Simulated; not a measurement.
```cif
data_ws2
_symmetry_space_group_name_H-M 'P 1'
_symmetry_Int_Tables_number 1
_cell_length_a 3.1253
_cell_length_b 3.1253
_cell_length_c 21.1209
_cell_angle_alpha 90.000
_cell_angle_beta 90.000
_cell_angle_gamma 120.000
_cell_volume 178.66
loop_
_atom_site_label
_atom_site_type_symbol
_atom_site_fract_x
_atom_site_fract_y
_atom_site_fract_z
_atom_site_occupancy
S1 S 0.33333 0.66667 0.42612 1
W2 W 0.00000 0.00000 0.50000 1
S3 S 0.33333 0.66667 0.57388 1
_calc_subject '2H-WS2 monolayer in a perpendicular field'
_calc_method 'plane-wave DFT, LDA, built-in PAW (and 3 further levels or steps)'
_calc_program 'unnamed code'
_calc_settings_of_one_run 'cutoff 420 eV, 18×18×1 k-mesh, smearing width 0.02585 eV, 1 layers, stack 2H-WS2 monolayer'
_calc_cost '12 runs, 4.4 min in all on 2 threads of Intel Xeon Platinum 8488C (Sapphire Rapids), shared host (the runs of this entry)'
_calc_notes 'The program’s warnings: xc potential rough in thin density. Semilocal functionals give gaps that are too small, and excitons are not included. The field series itself is without spin-orbit coupling.'
_calc_gap_without_field '1.99 eV'
_calc_ionisation_energy_upper_face '5.95 eV'
_calc_electron_affinity_upper_face '3.96 eV'
_calc_equivalent_conductor_thickness_atoms_held '5.12 Å'
_calc_equivalent_conductor_thickness_atoms_relaxed '5.12 Å'
```

[Logs are printed without paths, hosts, clocks, repeated set-up lines and the standing remarks that a program may print on its own settings, such as how far it seeks lower states.]

[Hosts, paths, dates, database ids (printed as entryN), source tags and the programs' standing remarks are cut or masked in the printed files.]

[Maps of the electrostatic potential energy from the program leave out the sawtooth potential of an applied field or a dipole correction, so their vacuum need not be flat; planar profiles and work functions include it.]
